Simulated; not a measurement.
# Br and Li on Al(100), bridge start, 2x2 cell: work function, bands and core levels, part 4 of 4

Wanted: core-level shifts and unfolded surface bands for Br and Li on Al(100), bridge start, 2x2 cell.

DFT, PBE, plane-wave PAW, default files, scalar-relativistic.

So far, work function, upper face (eV): step 2 (the clean face) 4.27; step 3 (relaxing the atoms) 3.76.

**4. Bands by layer (continued)**

The DOS has structure finer than the step of the table below, so its rows give means over 1 eV, whole bins alone (the curve runs from -17.3 to 3.12 eV). Peaks (eV: height): total -4.0: 12.8, 0.6: 10.6, 1.7: 14.4, 2.5: 13.6; Al 3p -0.7: 7.10, 0.7: 7.44, 1.6: 9.32, 2.5: 7.95; Al 3s -2.9: 3.14, 0.0: 2.83, 1.7: 3.57, 2.5: 2.97; Br 4p -3.9: 3.96, -3.3: 3.45; Li 2p* 1.7: 1.32, 2.5: 1.70.

* holds the states left over by the projection beside any projected weight of its own. The DOS by E, zero at the Fermi level; means over each step; values in states/eV/cell:

| E (eV) | total | Al 3p | Al 3s | Br 4p | Li 2p* | Li 2s | Br 4s |
| --- | --- | --- | --- | --- | --- | --- | --- |
| -16 | 0.197 | 0.0118 | 0.00216 | 3.4e-5 | 0 | 0.00499 | 0.178 |
| -15 | 1.80 | 0.107 | 0.0197 | 3.1e-4 | 0 | 0.0458 | 1.63 |
| -14 | 0 | 0 | 0 | 0 | 0 | 0 | 0 |
| -13 | 0 | 0 | 0 | 0 | 0 | 0 | 0 |
| -12 | 0 | 0 | 0 | 0 | 0 | 0 | 0 |
| -11 | 0.380 | 0.0989 | 0.280 | 1.0e-4 | 2.5e-4 | 8.5e-4 | 2.4e-5 |
| -10 | 1.88 | 0.898 | 0.972 | 7.9e-4 | 0.00216 | 0.00348 | 3.4e-4 |
| -9 | 2.81 | 1.65 | 1.14 | 0.00187 | 0.00512 | 0.00419 | 7.6e-4 |
| -8 | 3.94 | 2.46 | 1.45 | 0.00880 | 0.0102 | 0.00785 | 0.00311 |
| -7 | 4.39 | 2.82 | 1.52 | 0.0226 | 0.0166 | 0.00554 | 0.00428 |
| -6 | 5.95 | 3.72 | 2.05 | 0.119 | 0.0322 | 0.0102 | 0.0133 |
| -5 | 6.57 | 3.87 | 2.13 | 0.490 | 0.0496 | 0.0151 | 0.0165 |
| -4 | 9.29 | 4.52 | 2.17 | 2.40 | 0.0979 | 0.0976 | 0.0101 |
| -3 | 9.28 | 4.82 | 2.37 | 1.94 | 0.132 | 0.0116 | 0.00103 |
| -2 | 8.31 | 5.63 | 2.22 | 0.290 | 0.151 | 0.0212 | 0.00490 |
| -1 | 9.10 | 6.26 | 2.37 | 0.184 | 0.265 | 0.0195 | 0.00782 |
| 0 | 8.60 | 5.81 | 2.27 | 0.105 | 0.388 | 0.0182 | 0.00739 |
| 1 | 9.33 | 6.11 | 2.35 | 0.0709 | 0.654 | 0.125 | 0.0174 |
| 2 | 11.0 | 6.89 | 2.57 | 0.0669 | 1.12 | 0.370 | 0.0286 |

This run's widths, added to any smearing of the DOS itself: Gaussian 0.6 eV, Lorentzian 0.1 eV plus 0.08 an eV of depth. The intensity by binding energy, zero at the Fermi level; values in % of the maximum within 13 eV:

| binding energy (eV) | 21.2 eV | 100 eV | 1486.7 eV | 5950 eV |
| --- | --- | --- | --- | --- |
| -1 | 0.836 | 1.89 | 1.38 | 1.53 |
| 0 | 5.45 | 25.1 | 14.2 | 15.4 |
| 1 | 12.5 | 49.4 | 29.5 | 31.9 |
| 2 | 19.9 | 51.0 | 34.8 | 37.0 |
| 3 | 73.9 | 83.5 | 79.7 | 80.6 |
| 4 | 88.3 | 92.4 | 90.2 | 90.8 |
| 5 | 25.9 | 46.8 | 38.2 | 41.1 |
| 6 | 9.19 | 32.3 | 23.0 | 26.0 |
| 7 | 4.22 | 23.1 | 15.8 | 18.3 |
| 8 | 2.66 | 18.7 | 13.1 | 15.6 |
| 9 | 1.73 | 13.3 | 10.0 | 12.4 |
| 10 | 1.12 | 8.69 | 7.45 | 9.72 |
| 11 | 0.573 | 4.41 | 3.95 | 5.75 |
| 12 | - | 3.30 | 2.68 | 4.68 |
| 13 | - | 4.88 | 3.85 | 7.55 |
| 14 | - | 12.0 | 9.41 | 19.4 |
| 15 | - | 41.2 | 32.2 | 67.6 |
| 16 | - | 28.9 | 22.7 | 47.5 |
| 17 | - | 8.13 | 6.37 | 13.2 |

Maxima picked by a test of local sharpness, so broad peaks and shoulders can be missing; peaks within 0.45 eV of a curve's cut are left out. Valence peaks, by row:

| photon energy (eV) | binding energy (eV) | height (% of the maximum within 13 eV) | main shell | its share (%) |
| --- | --- | --- | --- | --- |
| 21.2 | 3.6 | 100 | Br 4p | 96.95 |
| 100 | 15.35 | 47.62 | Br 4s | 96.97 |
| 100 | 3.65 | 100 | Br 4p | 64.22 |
| 100 | 1.55 | 51.53 | Al 3p | 53.63 |
| 1487 | 15.35 | 37.28 | Br 4s | 98.81 |
| 1487 | 3.6 | 100 | Br 4p | 80.27 |
| 5950 | 15.35 | 78.27 | Br 4s | 99.43 |
| 5950 | 3.6 | 100 | Br 4p | 77.16 |

The planar mean, electrostatic potential oscillates, so the rows of the table below give means over windows of 1 Å about each position, cut where the curve ends. Its maxima inside the range that stand out by 2 % of the span (Å: eV): 2.0: 4.31, 8.5: -2.11, 10.5: -2.16, 12.6: -1.98, 14.7: -1.69, 17.3: 2.31. Its minima: 7.5: -5.91, 9.5: -6.11, 11.6: -6.04, 13.5: -6.11, 15.6: -5.84, 18.4: -3.07.

From the Fermi level. Planar mean, electrostatic potential against z; means over each step:

| z (Å) | planar mean, electrostatic potential (eV) |
| --- | --- |
| 0 | 3.96 |
| 1 | 4.14 |
| 2 | 4.30 |
| 3 | 4.30 |
| 4 | 4.30 |
| 5 | 4.19 |
| 6 | 2.85 |
| 7 | -3.85 |
| 8 | -4.61 |
| 9 | -4.62 |
| 10 | -4.78 |
| 11 | -4.49 |
| 12 | -4.77 |
| 13 | -4.38 |
| 14 | -4.89 |
| 15 | -3.62 |
| 16 | -4.75 |
| 17 | 1.29 |
| 18 | -0.954 |
| 19 | -0.326 |
| 20 | 3.38 |
| 21 | 3.70 |
| 22 | 3.71 |
| 23 | 3.72 |
| 24 | 3.72 |

Shapes are the site's partial DOS without matrix elements, which overweights lines from ligand s bands. The intensity by emission energy less the core level's binding energy, zero at the Fermi level; read off at these points; 7 of 10 lines; values in % of the unpolarised maximum:

| emission energy less the core level's binding energy (eV) | Br K-beta valence | Br K-beta valence, E along x | Br K-beta valence, E along y | Br K-beta valence, E along z | Br L3-N1 | Al K-beta | Al K-beta, E along x |
| --- | --- | --- | --- | --- | --- | --- | --- |
| -17.00 | 1.37 | 1.31 | 1.41 | 1.39 | 33.6 | 0.813 | 0.702 |
| -16.50 | 1.48 | 1.41 | 1.52 | 1.51 | 51.2 | 0.998 | 0.797 |
| -16.00 | 1.60 | 1.52 | 1.65 | 1.64 | 76.7 | 1.30 | 0.929 |
| -15.50 | 1.74 | 1.65 | 1.79 | 1.79 | 98.1 | 1.65 | 1.09 |
| -15.00 | 1.90 | 1.79 | 1.95 | 1.96 | 92.6 | 1.70 | 1.19 |
| -14.50 | 2.08 | 1.95 | 2.13 | 2.15 | 67.1 | 1.57 | 1.28 |
| -14.00 | 2.28 | 2.13 | 2.34 | 2.37 | 44.0 | 1.57 | 1.43 |
| -13.50 | 2.52 | 2.34 | 2.59 | 2.63 | 29.2 | 1.72 | 1.66 |
| -13.00 | 2.80 | 2.58 | 2.87 | 2.94 | 20.2 | 2.00 | 1.98 |
| -12.50 | 3.13 | 2.87 | 3.20 | 3.31 | 14.6 | 2.44 | 2.44 |
| -12.00 | 3.52 | 3.20 | 3.59 | 3.76 | 11.0 | 3.13 | 3.16 |
| -11.50 | 3.98 | 3.59 | 4.06 | 4.30 | 8.58 | 4.33 | 4.37 |
| -11.00 | 4.55 | 4.05 | 4.63 | 4.98 | 6.88 | 6.63 | 6.71 |
| -10.50 | 5.25 | 4.61 | 5.32 | 5.82 | 5.65 | 10.6 | 10.9 |
| -10.00 | 6.13 | 5.30 | 6.18 | 6.90 | 4.76 | 16.1 | 16.4 |
| -9.50 | 7.23 | 6.15 | 7.26 | 8.29 | 4.11 | 22.1 | 22.6 |
| -9.00 | 8.66 | 7.22 | 8.65 | 10.1 | 3.64 | 27.6 | 28.7 |
| -8.50 | 10.5 | 8.58 | 10.5 | 12.5 | 3.32 | 33.2 | 34.3 |
| -8.00 | 13.0 | 10.4 | 12.9 | 15.8 | 3.12 | 39.2 | 40.0 |
| -7.50 | 16.4 | 12.7 | 16.2 | 20.2 | 3.01 | 43.6 | 45.2 |
| -7.00 | 21.0 | 16.0 | 20.9 | 26.3 | 3.03 | 47.4 | 49.8 |
| -6.50 | 27.5 | 20.5 | 27.6 | 34.4 | 3.20 | 52.9 | 54.7 |
| -6.00 | 36.5 | 27.0 | 37.6 | 44.8 | 3.39 | 57.8 | 59.2 |
| -5.50 | 48.7 | 36.6 | 52.3 | 57.3 | 3.48 | 60.6 | 63.0 |
| -5.00 | 64.5 | 50.6 | 73.0 | 69.8 | 3.53 | 64.9 | 68.1 |
| -4.50 | 82.0 | 70.5 | 96.8 | 78.6 | 3.37 | 67.5 | 69.2 |
| -4.18 | 91.8 | 86.0 | 109 | 80.5 | 3.03 | 72.4 | 74.6 |
| -4.00 | 95.9 | 95.0 | 113 | 80.2 | 2.78 | 75.6 | 78.9 |
| -3.88 | 98.0 | 101 | 114 | 79.5 | 2.61 | 77.0 | 80.9 |
| -3.58 | 100.0 | 113 | 111 | 76.5 | 2.21 | 77.7 | 82.0 |
| -3.50 | 99.6 | 115 | 109 | 75.4 | 2.13 | 77.8 | 81.9 |
| -3.18 | 95.3 | 118 | 97.4 | 70.3 | 1.85 | 80.0 | 84.2 |
| -3.00 | 90.9 | 116 | 89.5 | 67.0 | 1.75 | 82.5 | 87.1 |
| -2.50 | 74.7 | 98.9 | 68.0 | 57.2 | 1.67 | 88.4 | 94.5 |
| -2.00 | 58.3 | 76.0 | 50.7 | 48.0 | 1.78 | 91.6 | 91.0 |
| -1.50 | 45.0 | 56.6 | 38.2 | 40.1 | 1.90 | 97.6 | 92.9 |
| -1.00 | 34.9 | 42.2 | 29.2 | 33.1 | 1.88 | 97.5 | 90.8 |
| -0.50 | 27.1 | 31.8 | 22.6 | 26.7 | 1.74 | 95.0 | 88.3 |
| 0.00 | 20.9 | 24.1 | 17.6 | 20.9 | 1.37 | 53.1 | 46.6 |
| 0.50 | 16.1 | 18.4 | 13.8 | 16.0 | 0.957 | 15.1 | 13.7 |
| 1.00 | 12.6 | 14.4 | 11.0 | 12.3 | 0.748 | 7.44 | 7.01 |

Table of broadened DOS, unweighted empty DOS by E, zero at the Fermi level; read off at these points:

| E (eV) | broadened DOS, unweighted empty DOS (states/eV/cell) |
| --- | --- |
| -0.93 | 0.00159 |
| -0.82 | 0.00661 |
| -0.72 | 0.0238 |
| -0.62 | 0.0745 |
| -0.53 | 0.203 |
| -0.42 | 0.481 |
| -0.33 | 1.00 |
| -0.23 | 1.83 |
| -0.12 | 2.97 |
| -0.03 | 4.30 |
| 0.07 | 5.65 |
| 0.17 | 6.83 |
| 0.28 | 7.75 |
| 0.38 | 8.41 |
| 0.47 | 8.85 |
| 0.57 | 9.13 |
| 0.68 | 9.27 |
| 0.78 | 9.29 |
| 0.88 | 9.23 |
| 0.97 | 9.17 |
| 1.07 | 9.19 |
| 1.18 | 9.39 |
| 1.27 | 9.80 |
| 1.38 | 10.4 |
| 1.48 | 11.0 |
| 1.57 | 11.5 |
| 1.68 | 11.8 |
| 1.77 | 11.7 |
| 1.88 | 11.3 |
| 1.98 | 10.8 |
| 2.08 | 10.3 |
| 2.17 | 10.0 |
| 2.27 | 10.1 |
| 2.38 | 10.3 |
| 2.48 | 10.7 |
| 2.58 | 11.0 |

Recipe: projected DOS times atomic cross section and asymmetry factor (unpolarised light, 54.7° from the beam), occupied states only, Fermi edge at 20 K, a Lorentzian width of 0.1 eV growing by 0.08 eV per eV of binding energy, and a resolution of 0.6 eV. Each atom is damped by exp[−depth/(λ cos θ)], θ = 60° from the normal, λ from the universal curve. Curves are cut 10 eV under the photon energy, above any shell that the free atom's threshold puts out of reach, or at the lower edge of the window: 11.2 eV at 21.2 eV, 17.3 eV at 100 eV, 17.3 eV at 1486.7 eV and 17.3 eV at 5950 eV. A star in tables and legends marks shells that hold the states left over by the projection (1.4 % of the filled ones), a stand-in for orbitals that the files don't project on. Matrix elements of the solid and inelastic losses aren't modelled, nor non-dipole terms, which matter above 3 keV.

How the area divides among the shells (%):

| shell | 21.2 eV | 100 eV | 1486.7 eV | 5950 eV |
| --- | --- | --- | --- | --- |
| Br 4s | 0.0 | 19.8 | 19.8 | 33.2 |
| Br 4p | 89.9 | 26.2 | 41.1 | 31.3 |
| Al 3s | 4.9 | 21.4 | 31.8 | 33.3 |
| Al 3p | 4.4 | 31.7 | 7.3 | 2.1 |

Regions along c: top from 14.6 to 22.5 Å, middle from 10.6 to 14.6 Å, bottom from 3.5 to 10.6 Å.

States with weight above 0.08 nearest the zero at Γ of the zone, within the window kept, -8.0 to 3.4 eV (levels that the program groups as degenerate share a row):

| E (eV) | weight, total | weight, top | weight, middle | weight, bottom |
| --- | --- | --- | --- | --- |
| -3.19 | 0.16 | 0.14 | 0.01 | 0.02 |
| -2.33 | 0.20 | 0.06 | 0.05 | 0.09 |
| -2.23 | 0.18 | 0.06 | 0.05 | 0.08 |
| -1.95 | 0.28 | 0.08 | 0.08 | 0.11 |
| -1.86 | 0.26 | 0.09 | 0.07 | 0.10 |
| 0.10 | 0.09 | 0.04 | 0.02 | 0.03 |
| 0.83 | 0.76 | 0.28 | 0.19 | 0.28 |
| 1.83 | 0.10 | 0.04 | 0.02 | 0.04 |
| 2.19 | 0.79 | 0.53 | 0.08 | 0.17 |
| 3.36 | 0.76 | 0.21 | 0.08 | 0.28 |

States with weight above 0.08 nearest the zero at X of the zone, within the window kept, -8.0 to 3.4 eV (levels that the program groups as degenerate share a row):

| E (eV) | weight, total | weight, top | weight, middle | weight, bottom |
| --- | --- | --- | --- | --- |
| -3.19 | 0.48 | 0.39 | 0.05 | 0.04 |
| -2.23 | 0.79 | 0.22 | 0.23 | 0.34 |
| -1.95 | 0.62 | 0.17 | 0.20 | 0.25 |
| -1.86 | 0.42 | 0.11 | 0.14 | 0.17 |
| -0.17 | 0.44 | 0.14 | 0.13 | 0.17 |
| 0.10 | 0.53 | 0.13 | 0.16 | 0.24 |
| 0.65 | 0.92 | 0.25 | 0.29 | 0.38 |
| 1.57 | 0.59 | 0.14 | 0.16 | 0.28 |
| 1.83 | 0.33 | 0.10 | 0.09 | 0.14 |
| 2.47 | 0.92 | 0.23 | 0.26 | 0.43 |

The largest force component on a free atom is 0.090 eV/Å, so the geometry isn't quite at rest for these settings. The work function differs by 0.04 eV from that of the relaxation's coarser mesh, a measure of the mesh error. At the Fermi level the DOS is 9.89 states/eV a cell, and on the broadened curves Al 3p holds 67 % of the total there.

**5. Core levels by total-energy differences**

Core levels are what XPS measures. Each chosen atom gets a core hole in a self-consistent pass of its own.

input.yaml

```yaml
crystal:
  lattice:
    - [5.713422792, 0.0, 0.0]
    - [0.0, 5.713422792, 0.0]
    - [0.0, 0.0, 25.13]
  atoms:
    - { symbol: Br_h, position: [-0.0992372897, 0.0, 0.7379704699] }
    - { symbol: Li_h, position: [0.8375795361, 0.5, 0.7203009417] }
    - { symbol: Al, position: [-0.0169587945, 0.0, 0.6339295249] }
    - { symbol: Al_h, position: [0.4768793589, 0.0, 0.6218796815] }
    - { symbol: Al_h, position: [0.0088123473, 0.5, 0.6177804642] }
    - { symbol: Al, position: [0.5065852948, 0.5, 0.6225767564] }
    - { symbol: Al, position: [0.2503190718, 0.2490722543, 0.5393840186] }
    - { symbol: Al, position: [0.7496561747, 0.2481036453, 0.5409866961] }
    - { symbol: Al, position: [0.2503190718, 0.7509277457, 0.5393840186] }
    - { symbol: Al, position: [0.7496561747, 0.7518963547, 0.5409866961] }
    - { symbol: Al_h, position: [0.0, 0.0, 0.459212097] }
    - { symbol: Al, position: [0.5, 0.0, 0.459212097] }
    - { symbol: Al, position: [0.0, 0.5, 0.459212097] }
    - { symbol: Al, position: [0.5, 0.5, 0.459212097] }
    - { symbol: Al, position: [0.25, 0.25, 0.378830084] }
    - { symbol: Al, position: [0.75, 0.25, 0.378830084] }
    - { symbol: Al, position: [0.25, 0.75, 0.378830084] }
    - { symbol: Al, position: [0.75, 0.75, 0.378830084] }
    - { symbol: Al, position: [0.0, 0.0, 0.29844807] }
    - { symbol: Al, position: [0.5, 0.0, 0.29844807] }
    - { symbol: Al, position: [0.0, 0.5, 0.29844807] }
    - { symbol: Al, position: [0.5, 0.5, 0.29844807] }
kpoints:
  mp_grid: { grid: [8, 8, 1] }
scf:
  occupations: { method: fermi_dirac, width: 0.05 }
  n_extra_bands: 17
hamiltonian:
  xc: pbe
  pseudopotentials: { kind: paw }
output:
  forces: true
  write_potential: true
  volumetric_format: []
  core_levels:
    shells: { Br_h: "3d", Li_h: "1s", Al_h: "2p" }
    counted_from: fermi_level
    add_spin: false
efield:
  axis: 3
  dipole_correction: true
```

Started as:

```
$ dft run input.yaml --threads 4 --pin off --max-ram 12288MiB --backend cpu --events-out ev --progress --plain --runs-dir out
```

Numbers of over 12 decimals in the logs are rounded to 6 here.

The program printed:

```text
Error: pseudopotential record <dir> output.core_levels.shells: no 1s core hole can be made of this Li record: its frozen core holds no 1s shell, nor is that a full one between the 1s and the outermost: it holds none.
Fix: name a PAW record that freezes 1s for Li under hamiltonian.pseudopotentials.paw (`Li: <path>`).
```

Wall time 0.07 s (4 threads of Arm Neoverse V1, shared host); peak memory 0.096 GiB.

The program refused the input before any cycle.

The program's message: “Error: pseudopotential record <dir> output.core_levels.shells: no 1s core hole can be made of this Li record: its frozen core holds no 1s shell, nor is that a full one between the 1s and the outermost …”

**6. Summary of results**

```json
{"work function": "3.72 eV (other face 4.31 eV)", "change from the clean face": "-0.56 eV"}
```

What this shows: The Fermi level of Br and Li on Al(100), bridge start, 2x2 cell lies 3.72 eV (other face 4.31 eV) below the vacuum, a change of -0.56 eV from the clean face. Only the strongest levels a point were stored, too few to count surface states. After relaxation Li2 stands 2.42 Å above the top layer, bonded to 2 Al atoms at 2.76 to 3.10 Å. The bare lower face differs from the lower face of the clean 1×1 slab by 0.02 eV, a measure of the error from mesh and slab. A full set of core levels wasn't obtained: the run with holes failed. At 21.2 eV the valence spectrum has its highest listed peak within 10.8 eV at 3.6 eV (Br 4p). At 1486.7 eV the valence spectrum has its highest listed peak within 13 eV at 3.6 eV (Br 4p). The shell named is the one with most of the intensity, cross sections included, not always the one with most states there. In the main run, from 1486.7 eV towards hard X-rays the Br 4s share grows by 13 points, as its cross section falls more slowly with photon energy than those of the shells it gains on. The slab's own atoms span 8.4 Å, so bulk bands appear as a few quantum-well levels, and states of the two faces can mix.

[Logs are printed without paths, hosts, clocks, repeated set-up lines and the standing remarks that a program may print on its own settings, such as how far it seeks lower states.]

[Hosts, paths, dates, database ids (printed as entryN), source tags and the programs' standing remarks are cut or masked in the printed files.]

[Maps of the electrostatic potential energy from the program leave out the sawtooth potential of an applied field or a dipole correction, so their vacuum need not be flat; work functions include it.]
